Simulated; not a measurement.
# NbSi2P4 bilayer (AA') in a perpendicular field, part 2 of 3

Aim: how the NbSi2P4 bilayer (AA') screens a field along its normal, and what the field does to its bands. A positive field points along +c.

Plane-wave DFT, PBE-D3(BJ), built-in PAW.

So far. Step 2 (Relaxation): The lattice constant a goes from 3.480 to 3.479 Å.

## 3. Single point, field 0, start network

A sawtooth potential applies the field, turning back in the middle of the vacuum. With the dipole correction the typed value is the field outside the slab. The induced dipole is small, so the SCF threshold is tight.

The cell differs from the one that the last finished run ended in (c 71.642 → 39.910 Å).

The input, input.yaml:

```yaml
crystal:
  lattice:
    - [3.478824325, 0.0, 0.0]
    - [-1.7394121625, 3.0127502408, 0.0]
    - [0.0, 0.0, 39.9096106063]
  atoms:
    - { symbol: P, position: [0.0, 0.0, 0.2255095919] }
    - { symbol: Si, position: [0.3333333333, 0.6666666667, 0.2509714329] }
    - { symbol: P, position: [0.3333333333, 0.6666666667, 0.306982672] }
    - { symbol: Nb, position: [0.0, 0.0, 0.3444747636] }
    - { symbol: P, position: [0.3333333333, 0.6666666667, 0.3817779423] }
    - { symbol: Si, position: [0.3333333333, 0.6666666667, 0.4377550432] }
    - { symbol: P, position: [0.0, 0.0, 0.4631854314] }
    - { symbol: P, position: [0.3333333333, 0.6666666667, 0.5368145693] }
    - { symbol: Si, position: [0.0, 0.0, 0.5622449577] }
    - { symbol: P, position: [0.0, 0.0, 0.6182220593] }
    - { symbol: Nb, position: [0.3333333333, 0.6666666667, 0.6555252384] }
    - { symbol: P, position: [0.0, 0.0, 0.6930173301] }
    - { symbol: Si, position: [0.0, 0.0, 0.7490285678] }
    - { symbol: P, position: [0.3333333333, 0.6666666667, 0.7744904081] }
kpoints:
  mp_grid: { grid: [18, 18, 1] }
  band_path:
    path: [[0, 0, 0], [0.5, 0, 0], [0.33333333, 0.33333333, 0], [0, 0, 0]]
    npoints: 16
hamiltonian:
  xc: pbe
  dispersion: d3bj
scf:
  occupations: { method: fermi_dirac, width: 0.02585 }
  convergence: { dr2_threshold: 1.0e-10 }
efield:
  axis: 3
  dipole_correction: true
  ramp_position: 0.97
  ramp_width: 0.06
  amplitude: 0
output:
  dos: { projected: true, e_range: [-6, 5] }
  bader: true
  write_potential: true
  write_density: true
  volumetric_format: npy
  elf: true
```

Run with:

```sh
> dft run input.yaml --threads 4 --pin off --max-ram 12288MiB --backend cpu --events-out ev --progress --plain --runs-dir out
```

Numbers of over 12 decimals in the logs are rounded to 6 here.

The log of the run:

```text
[...]
Crystal: 14 atoms, lattice volume = 418.286 Å³
Basis set: ecut = 420 eV, 8143 PW (Γ)
Bands: 55, of which v1, the nominal top of the filled ones, is band 41 counted from 1 (40 counted from 0)
Symmetry: 6 space group operations
k-points: 37 of 324 (time reversal used)
[...]
SCF iter   1: F=—  HF=-17703.257219 eV  |F-HF|=—  |Δ(HF+E_count)|=         —  Δρ=4.36e-3  dr2=5.43e-1  ethr=1.77e-3  p=-0.000 e·Å  D=-3.00e-9 V/Å  ΔV_dip=0.00 eV  dr2_dipole=9.93e-8  V_vac-E_F(+/−)=5.42/5.42 eV  ⟨swp⟩=9.3  Hψ=12162  notcnv=0  defer=133
efield: sawtooth ramp at fractional position 0.9700 (set: `efield.ramp_position`, or a place that a band, a saddle search or an elastic batch's reference lends), width 0.0600; the density the first Hamiltonian is built on has a dipole p = -0.000 e·Å; the dipole correction subtracts the counter field D = -3.00e-9 V/Å, which shifts the + side's vacuum level by +0.00 eV against the − side's; the planar-averaged density in the ramp window peaks in size at 6.5e-6 e/Å³
[...]
SCF iter   2: F=—  HF=-17703.239499 eV  |F-HF|=—  |Δ(HF+E_count)|=   1.77e-2  Δρ=2.24e-3  dr2=1.10e-1  ethr=6.62e-4  p=-0.000 e·Å  D=-7.00e-6 V/Å  ΔV_dip=0.00 eV  dr2_dipole=1.74e-7  V_vac-E_F(+/−)=5.47/5.47 eV  ⟨swp⟩=3.3  Hψ=3283  notcnv=0  defer=246
[...]
SCF iter  11: F=-17703.222545 eV  HF=-17703.222545 eV  |F-HF|=2.55e-11  |Δ(HF+E_count)|=  2.18e-10  Δρ=5.56e-8  dr2=1.76e-11  ethr=1.00e-12  p=-0.000 e·Å  D=-9.88e-9 V/Å  ΔV_dip=0.00 eV  dr2_dipole=9.69e-14  V_vac-E_F(+/−)=5.51/5.51 eV  ⟨swp⟩=15.7  Hψ=9149  notcnv=0
SCF 1 converged in 11 iterations: F = -17703.222545 eV  dr2 = 1.76e-11
[...]
NSCF: frozen V_eff on 49 k-points
efield: sawtooth ramp at fractional position 0.9700 (kept from the solve that this one continues, or follows in the run), width 0.0600; the density the first Hamiltonian is built on has a dipole p = -0.000 e·Å; the dipole correction subtracts the counter field D = -9.88e-9 V/Å, which shifts the + side's vacuum level by +0.00 eV against the − side's; the planar-averaged density in the ramp window peaks in size at 5.7e-9 e/Å³
[...]
SCF converged after 11 iterations
Free energy (F): -17703.222545 eV
[...]
Internal energy: -17703.210932 eV  (E = F + TS)
E sigma→0 (E₀):  -17703.216739 eV
Entropy (-TS):   -0.011613 eV (-0.830 meV/atom)
Fermi energy:    3.068506 eV
Dipole field:    D = 0.000000 V/Å  (p = 0.000001 e·Å, saw-weighted, corrected)
Work function:   Φ+ = 5.5092 eV   Φ− = 5.5092 eV
Levels:          The Fermi level and band energies are counted from a zero that moves with the ramp; work functions are not
[...]
--- Band table (eV; the first three rows and the last of 37) ---
  k-point 0: bands = [... 37 lower, 2.6807, 2.6948, 2.6948, 3.2628, 3.6885, 5.9554, 5.9554, 5.9887, ... 10 higher]
  k-point 1: bands = [... 37 lower, 2.6311, 2.6513, 2.7035, 3.2922, 3.6583, 5.8502, 5.9250, 6.0163, ... 10 higher]
  k-point 2: bands = [... 37 lower, 2.4603, 2.5334, 2.6608, 3.2924, 3.5372, 5.5833, 5.7332, 5.7405, ... 10 higher]
  k-point 36: bands = [... 37 lower, 1.6622, 2.4372, 2.4372, 3.7715, 3.8323, 4.7406, 5.0723, 5.0723, ... 10 higher]
--- Bader charges: 14 sites ---
  site symbol  charge [e]  shift [e]
     0      P     -1.3947     0.0211
     1     Si      1.8987     0.0281
     2      P     -1.1721     0.0082
     3     Nb      1.3380     0.0026
     4      P     -1.1708     0.0086
     5     Si      1.8930     0.0278
     6      P     -1.3920     0.0205
     7      P     -1.3920     0.0205
     8     Si      1.8930     0.0278
     9      P     -1.1708     0.0086
    10     Nb      1.3380     0.0026
    11      P     -1.1721     0.0082
    12     Si      1.8987     0.0281
    13      P     -1.3948     0.0211
  estimated error of the sums over rays = 4.1e-4 e
```

The job ended after 49 s (4 threads of Intel Xeon 6975P-C (Granite Rapids), shared host; peak memory 1.6 GiB).

Reading the cycles: dr2 is the Hartree energy of the density residual (eV), the measure of convergence; HF is the Harris–Foulkes estimate of the energy, which meets the free energy F at convergence.

This step gave:

* energy at zero smearing: -17703.2167 eV
* work function, upper face: 5.509 eV
* dipole along the normal: 6.46e-7 e·Å

Running mean over a fixed 2.5 Å (it still follows the layers) of the planar mean; the ramp of the sawtooth is left out. Electron's electrostatic potential energy less the Fermi level against z:

```tsv
z (Å)	electron's electrostatic potential energy less the Fermi level (eV)
4	5.51
5	5.51
6	5.47
7	4.80
8	-0.346
9	-6.72
10	-7.26
11	-4.31
12	-4.29
13	-9.89
14	-9.94
15	-7.21
16	-3.95
17	-5.32
18	-8.38
19	-3.93
20	-0.220
21	-4.47
22	-8.40
23	-5.06
24	-3.88
25	-7.83
26	-9.86
27	-9.58
28	-4.03
29	-4.39
30	-7.62
31	-6.22
32	0.269
33	4.96
34	5.48
35	5.51
36	5.51
```

The density of states has structure finer than the step of the table below, so its rows give means over 0.25 eV, whole bins alone (the curve runs from -6 to 1.99 eV). Peaks (eV: height): -3.600: 15.5, -1.620: 14.9, -1.530: 16.4, -1.340: 16.2, -1.120: 14.7, -1.010: 21.0, -0.840: 19.3.

Table of density of states by energy, zero at the Fermi level; means over each step:

```tsv
energy (eV)	density of states (states/eV a cell)
-5.75	0.743
-5.50	0.963
-5.25	2.53
-5.00	6.29
-4.75	8.19
-4.50	4.12
-4.25	9.81
-4.00	6.25
-3.75	7.42
-3.50	8.67
-3.25	8.05
-3.00	7.53
-2.75	9.20
-2.50	8.29
-2.25	9.72
-2.00	9.53
-1.75	11.6
-1.50	10.5
-1.25	12.1
-1.00	11.2
-0.75	10.1
-0.50	3.61
-0.25	4.48
0.00	5.99
0.25	3.63
0.50	1.82
0.75	0.316
1.00	0
1.25	0.0335
1.50	0.932
1.75	4.79
```

Projected DOS per atom over height of the atomic layer and energy from the Fermi level. Layers: P Si P Nb P Si P P Si P Nb P Si P from below.

Ten even steps from '0' (0.00 states/eV) to '9' (1.85 states/eV), each cell a mean:
```
12030222203021
00000000000000
00000000000000
00010000001000
00040000004000
00191000019100
00141000014100
20455033055402
41775033057714
61455144155416
61453144135416
41333255233314
42333244233324
32232244223223
32232233223223
22444233244422
22322122122322
22323222232322
22223333332222
11101222210111
00000000000000
00000000000000
```
Columns: height of the atomic layer (Å) from 9 to 30.9 (not evenly spaced); rows upwards: energy from the Fermi level (eV) from -5.96 to 1.96.

Electronic bands along the path, in eV, zero at the Fermi level:

```tsv
point	band 37	band 38	band 39	band 40	band 41	band 42	band 43	band 44
Γ	-0.39	-0.39	-0.37	-0.37	0.19	0.62	2.89	2.89
halfway	-1.19	-0.98	-0.97	-0.85	-0.15	-0.13	1.84	2.10
M	-1.52	-1.42	-0.63	-0.59	-0.12	-0.10	1.37	1.44
halfway	-1.49	-1.28	-1.00	-0.83	0.22	0.23	1.93	2.13
K	-1.41	-1.41	-0.63	-0.63	0.70	0.76	1.67	2.00
halfway	-1.06	-1.02	-0.96	-0.88	-0.15	-0.13	2.25	2.35
Γ	-0.39	-0.39	-0.37	-0.37	0.19	0.62	2.89	2.89
```

Valence density in the ca plane at fractional y = 0.667, with atoms of Si and P and Nb within 0.2 Å of it. It is the smooth field of the valence electrons, not physical close to the nuclei.

Ten even steps from '0' (0.00 e/Å³) to '9' (0.78 e/Å³), each cell a mean:
```
00000000123443210011223454322110012344321000
00000000124443210001123564321100012344321000
00000000123444211112333444333211123444311001
00000000012455432346775333577543234553210013
00000000001354345687797434786776543443100136
00000000001331147993157434741598731132100148
00000000001342246895377434863697631243100138
00000000012455444467886334698754444553210125
00000000013454321224554333455321123554210012
```
Columns run along c (16.0 Å, from fractional 0.13 to 0.53 of the cell), rows up along a (3.5 Å). Atoms in or near the plane, at fractional coordinates: Si at (0.25, 0.33), P at (0.31, 0.33), P at (0.38, 0.33), Si at (0.44, 0.33).

ELF in the ca plane at fractional y = 0.667, with atoms of Si and P and Nb within 0.2 Å of it. It is the smooth field of the valence electrons, not physical close to the nuclei.

Ten even steps from '0' (0.00) to '9' (0.92), each cell a mean:
```
00000000000000013677777642112343112123431113
00000000000000014688766541001221122112220002
00000000000000012467778763224665211136653224
00000000000000000134578865567898621479877655
00000000000000000001356436898447742586358984
00000000000000000000232346997002642550029994
00000000000000000001243336997114742563039984
00000000000000000012468756788788732588778875
00000000000000001345678864346787411258875445
```
Columns run along c (16.0 Å, from fractional 0.04 to 0.44 of the cell), rows up along a (3.5 Å). Atoms in or near the plane, at fractional coordinates: Si at (0.25, 0.33), P at (0.31, 0.33), P at (0.38, 0.33), Si at (0.44, 0.33).

Electrostatic potential energy in the ca plane at fractional y = 0.667, with atoms of Si and P and Nb within 0.2 Å of it. With pseudopotentials it is smooth inside the atoms' cores, unlike the true potential.

Ten even steps from '0' (-64 eV) to '9' (8 eV), each cell a mean:
```
99888999999988889998899999998899988889999999
99888999999988889998889999988899988889999999
98889999999988889999999888999999998889999999
77899999997778999999998656899999999877789999
23689999973137999999985101589999999731379999
01589999850005899999983000379999998510058999
02589999961016899999984000489999999620158999
45799999986468999999987424689999999864589999
88899999998888899999998878899999999888899999
```
Columns run along c (16.0 Å, from fractional 0.44 to 0.84 of the cell; values clipped at the 3rd and 97th percentile), rows up along a (3.5 Å). Atoms in or near the plane, at fractional coordinates: Si at (0.44, 0.33), P at (0.54, 0.33), Nb at (0.66, 0.33), P at (0.77, 0.33).

The work function of the upper face is 5.51 eV.

## 4. Single point, field 0.05 V/Å

input.yaml, as its differences from that of step 3:

```diff
@@ -36,6 +36,4 @@
   ramp_width: 0.06
-  amplitude: 0
+  amplitude: 0.05
 output:
-  dos: { projected: true, e_range: [-6, 5] }
-  bader: true
   write_potential: true
@@ -43,2 +41 @@
   volumetric_format: npy
-  elf: true
```

The log of the run:

```text
[...]
Crystal: 14 atoms, lattice volume = 418.286 Å³
Basis set: ecut = 420 eV, 8143 PW (Γ)
Bands: 55, of which v1, the nominal top of the filled ones, is band 41 counted from 1 (40 counted from 0)
Symmetry: 6 space group operations
k-points: 37 of 324 (time reversal used)
[...]
k-point 0: bands = [... 37 lower, 2.6804, 2.6950, 2.6950, 3.2628, 3.6884, 5.9552, 5.9552, 5.9887, ... 10 higher]
  k-point 1: bands = [... 37 lower, 2.6312, 2.6512, 2.7035, 3.2921, 3.6583, 5.8501, 5.9247, 6.0159, ... 10 higher]
  k-point 2: bands = [... 37 lower, 2.4604, 2.5333, 2.6608, 3.2924, 3.5372, 5.5832, 5.7285, 5.7450, ... 10 higher]
  k-point 36: bands = [... 37 lower, 1.6678, 2.4314, 2.4430, 3.7714, 3.8322, 4.7405, 5.0721, 5.0724, ... 10 higher]
[key lines of the parts left out:]
SCF converged after 13 iterations
Free energy (F): -17703.224274 eV
Fermi energy:    3.068453 eV
Dipole field:    D = 0.029910 V/Å  (p = 0.069140 e·Å, saw-weighted, corrected)
```

The job ended after 25 s (4 threads; peak memory 1.4 GiB; 97 s of CPU time).

The dipole is 0.0691 e·Å.

## 5. Single point, field -0.05 V/Å

input.yaml, as its differences from that of step 4:

```diff
@@ -36,3 +36,3 @@
   ramp_width: 0.06
-  amplitude: 0.05
+  amplitude: -0.05
 output:
```

The log of the run:

```text
[...]
Crystal: 14 atoms, lattice volume = 418.286 Å³
Basis set: ecut = 420 eV, 8143 PW (Γ)
Bands: 55, of which v1, the nominal top of the filled ones, is band 41 counted from 1 (40 counted from 0)
Symmetry: 6 space group operations
k-points: 37 of 324 (time reversal used)
[...]
k-point 0: bands = [... 37 lower, 2.6804, 2.6950, 2.6950, 3.2628, 3.6884, 5.9552, 5.9552, 5.9887, ... 10 higher]
  k-point 1: bands = [... 37 lower, 2.6312, 2.6512, 2.7035, 3.2921, 3.6583, 5.8501, 5.9247, 6.0159, ... 10 higher]
  k-point 2: bands = [... 37 lower, 2.4604, 2.5333, 2.6608, 3.2924, 3.5372, 5.5832, 5.7285, 5.7450, ... 10 higher]
  k-point 36: bands = [... 37 lower, 1.6678, 2.4314, 2.4430, 3.7714, 3.8322, 4.7405, 5.0721, 5.0724, ... 10 higher]
[key lines of the parts left out:]
SCF converged after 13 iterations
Free energy (F): -17703.224274 eV
Fermi energy:    3.068453 eV
Dipole field:    D = -0.029910 V/Å  (p = -0.069139 e·Å, saw-weighted, corrected)
```

The job ended after 25 s (4 threads; peak memory 1.4 GiB; 98 s of CPU time).

The dipole is -0.0691 e·Å.

## 6. Atoms held, field 0.1 V/Å

input.yaml, as its differences from that of step 5:

```diff
@@ -34,5 +34,5 @@
   dipole_correction: true
-  ramp_position: 0.97
-  ramp_width: 0.06
-  amplitude: -0.05
+  ramp_position: 0.9692
+  ramp_width: 0.0616
+  amplitude: 0.1
 output:
```

The log of the run:

```text
[...]
Crystal: 14 atoms, lattice volume = 418.286 Å³
Basis set: ecut = 420 eV, 8143 PW (Γ)
Bands: 55, of which v1, the nominal top of the filled ones, is band 41 counted from 1 (40 counted from 0)
Symmetry: 6 space group operations
k-points: 37 of 324 (time reversal used)
[...]
k-point 0: bands = [... 37 lower, 2.6797, 2.6955, 2.6955, 3.2627, 3.6883, 5.9548, 5.9548, 5.9885, ... 10 higher]
  k-point 1: bands = [... 37 lower, 2.6317, 2.6509, 2.7035, 3.2920, 3.6581, 5.8498, 5.9241, 6.0148, ... 10 higher]
  k-point 2: bands = [... 37 lower, 2.4607, 2.5330, 2.6607, 3.2922, 3.5371, 5.5831, 5.7210, 5.7516, ... 10 higher]
  k-point 36: bands = [... 37 lower, 1.6732, 2.4256, 2.4487, 3.7712, 3.8321, 4.7402, 5.0718, 5.0724, ... 10 higher]
[key lines of the parts left out:]
SCF converged after 13 iterations
Free energy (F): -17703.229459 eV
Fermi energy:    3.068293 eV
Dipole field:    D = 0.059818 V/Å  (p = 0.138275 e·Å, saw-weighted, corrected)
```

Elapsed: 24 s, on 4 threads; peak memory 1.4 GiB; 96 s of CPU time.

The dipole is 0.138 e·Å.

## 7. Atoms held, field 0.2 V/Å

input.yaml, as its differences from that of step 6:

```diff
@@ -36,3 +36,3 @@
   ramp_width: 0.0616
-  amplitude: 0.1
+  amplitude: 0.2
 output:
```

The log of the run:

```text
[...]
Crystal: 14 atoms, lattice volume = 418.286 Å³
Basis set: ecut = 420 eV, 8143 PW (Γ)
Bands: 55, of which v1, the nominal top of the filled ones, is band 41 counted from 1 (40 counted from 0)
Symmetry: 6 space group operations
k-points: 37 of 324 (time reversal used)
[...]
k-point 0: bands = [... 37 lower, 2.6773, 2.6973, 2.6973, 3.2621, 3.6878, 5.9531, 5.9531, 5.9880, ... 10 higher]
  k-point 1: bands = [... 37 lower, 2.6332, 2.6496, 2.7035, 3.2914, 3.6576, 5.8486, 5.9214, 6.0109, ... 10 higher]
  k-point 2: bands = [... 37 lower, 2.4620, 2.5319, 2.6605, 3.2915, 3.5366, 5.5824, 5.7047, 5.7646, ... 10 higher]
  k-point 36: bands = [... 37 lower, 1.6835, 2.4138, 2.4601, 3.7704, 3.8315, 4.7391, 5.0706, 5.0719, ... 10 higher]
[key lines of the parts left out:]
SCF converged after 13 iterations
Free energy (F): -17703.250200 eV
Fermi energy:    3.067651 eV
Dipole field:    D = 0.119640 V/Å  (p = 0.276559 e·Å, saw-weighted, corrected)
```

It took 25 s on 4 threads; peak memory 1.4 GiB.

The dipole is 0.277 e·Å.

## 8. Atoms held, field 0.3 V/Å

input.yaml, as its differences from that of step 7:

```diff
@@ -34,6 +34,8 @@
   dipole_correction: true
-  ramp_position: 0.9692
-  ramp_width: 0.0616
-  amplitude: 0.2
+  ramp_position: 0.9674
+  ramp_width: 0.0652
+  amplitude: 0.3
 output:
+  dos: { projected: true, e_range: [-6, 5] }
+  bader: true
   write_potential: true
@@ -41 +43,2 @@
   volumetric_format: npy
+  elf: true
```

The log of the run:

```text
[...]
Crystal: 14 atoms, lattice volume = 418.286 Å³
Basis set: ecut = 420 eV, 8143 PW (Γ)
Bands: 55, of which v1, the nominal top of the filled ones, is band 41 counted from 1 (40 counted from 0)
Symmetry: 6 space group operations
k-points: 37 of 324 (time reversal used)
[...]
2      P     -1.1729     0.0082
     3     Nb      1.3369     0.0026
     4      P     -1.1706     0.0086
     5     Si      1.8922     0.0279
     6      P     -1.3913     0.0206
     7      P     -1.3927     0.0205
     8     Si      1.8937     0.0277
     9      P     -1.1709     0.0085
    10     Nb      1.3390     0.0026
    11      P     -1.1711     0.0082
    12     Si      1.8957     0.0285
    13      P     -1.3766     0.0216
  estimated error of the sums over rays = 4.2e-4 e
[key lines of the parts left out:]
SCF converged after 13 iterations
Free energy (F): -17703.284770 eV
Fermi energy:    3.066574 eV
Dipole field:    D = 0.179470 V/Å  (p = 0.414862 e·Å, saw-weighted, corrected)
```

Run time: 50 s. Hardware: 4 threads; peak memory 1.6 GiB.

The dipole is 0.415 e·Å.

## 9. Response, atoms held

This step: plane-wave DFT, PBE-D3(BJ), built-in PAW; response to a field along the normal, atoms held.

The dipoles give the slope, and the difference of two potentials shows where the field is screened.

Numbers from this step:

| Property | Result |
| --- | --- |
| equivalent conductor thickness p/(ε₀AE) | 23.87 Å |
| distance between the outer atoms | 21.91 Å |

The dipole of the cell by applied field:

```tsv
applied field (V/Å)	dipole of the cell (e·Å)
-0.050	-0.0691
0.000	6.5e-7
0.050	0.0691
0.100	0.138
0.200	0.277
0.300	0.415
```

Local field over the applied field, running mean. From the potentials at -0.05 and 0.05 V/Å; running mean over 2.5 Å. Local field over applied field against z:

```tsv
z (Å)	local field over applied field
6	0.961
8	0.436
10	0.0657
12	0.0496
14	0.00808
16	-0.00470
18	-6.2e-4
20	0.00588
22	-7.7e-4
24	-0.00479
26	0.00753
28	0.0539
30	0.0654
32	0.468
34	0.968
```

The induced electron density oscillates, so the rows of the table below give means over windows of 1 Å about each position, cut where the curve ends. Its first 14 maxima inside the range that stand out by 2 % of the span (Å: e/Å³ per V/Å): 8.0: 0.00369, 9.3: 8.6e-4, 11.1: 6.4e-4, 12.3: 7.5e-4, 13.7: 8.7e-4, 15.5: 1.6e-4, 17.1: 6.9e-5, 18.6: 8.0e-5, 20.5: 1.4e-4, 22.0: 1.0e-4, 23.5: 1.1e-4, 25.1: 1.3e-4, 26.8: 8.0e-4, 28.2: -1.3e-4. Its first 14 minima: 8.9: 4.5e-4, 10.2: -0.00149, 11.7: 1.3e-4, 13.2: -8.0e-4, 14.8: -1.3e-4, 16.4: -1.1e-4, 17.9: -1.0e-4, 19.4: -1.4e-4, 21.4: -8.1e-5, 22.8: -6.9e-5, 24.4: -1.6e-4, 26.2: -8.7e-4, 27.6: -7.5e-4, 28.8: -6.4e-4.

Electrons, planar mean, per unit field. Table of induced electron density by z; means over each step:

```tsv
z (Å)	induced electron density (e/Å³ per V/Å)
5	2.4e-5
6	2.2e-4
7	0.00140
8	0.00312
9	7.9e-4
10	-7.6e-4
11	3.2e-4
12	4.4e-4
13	-3.0e-4
14	3.3e-4
15	-1.7e-5
16	-5.5e-6
17	3.0e-6
18	-3.6e-5
19	-4.3e-5
20	1.2e-5
21	2.5e-5
22	4.2e-5
23	5.6e-6
24	-1.7e-5
25	3.4e-5
26	-3.1e-4
27	2.4e-4
28	-4.2e-4
29	-2.1e-4
30	6.2e-4
31	-9.0e-4
32	-0.00318
33	-0.00121
34	-1.8e-4
35	-2.0e-5
```

By hand: between -0.05 and 0.05 V/Å the dipole changes by 0.1383 e·Å, a slope of 1.383 e·Å²/V. A perfect conductor of thickness t has p = ε₀AEt, so t = 180.95 × 1.383 / 10.481 = 23.87 Å (e/ε₀ = 180.95 V·Å, A in Å²).

The induced dipole is that of a conductor 23.87 Å thick.

[end of part 2 of 3]

[Logs are printed without paths, hosts, clocks, repeated set-up lines and the standing remarks that a program may print on its own settings, such as how far it seeks lower states.]

[Hosts, paths, dates, database ids (printed as entryN), source tags and the programs' standing remarks are cut or masked in the printed files.]

[Maps of the electrostatic potential energy from the program leave out the sawtooth potential of an applied field or a dipole correction, so their vacuum need not be flat; planar profiles and work functions include it.]
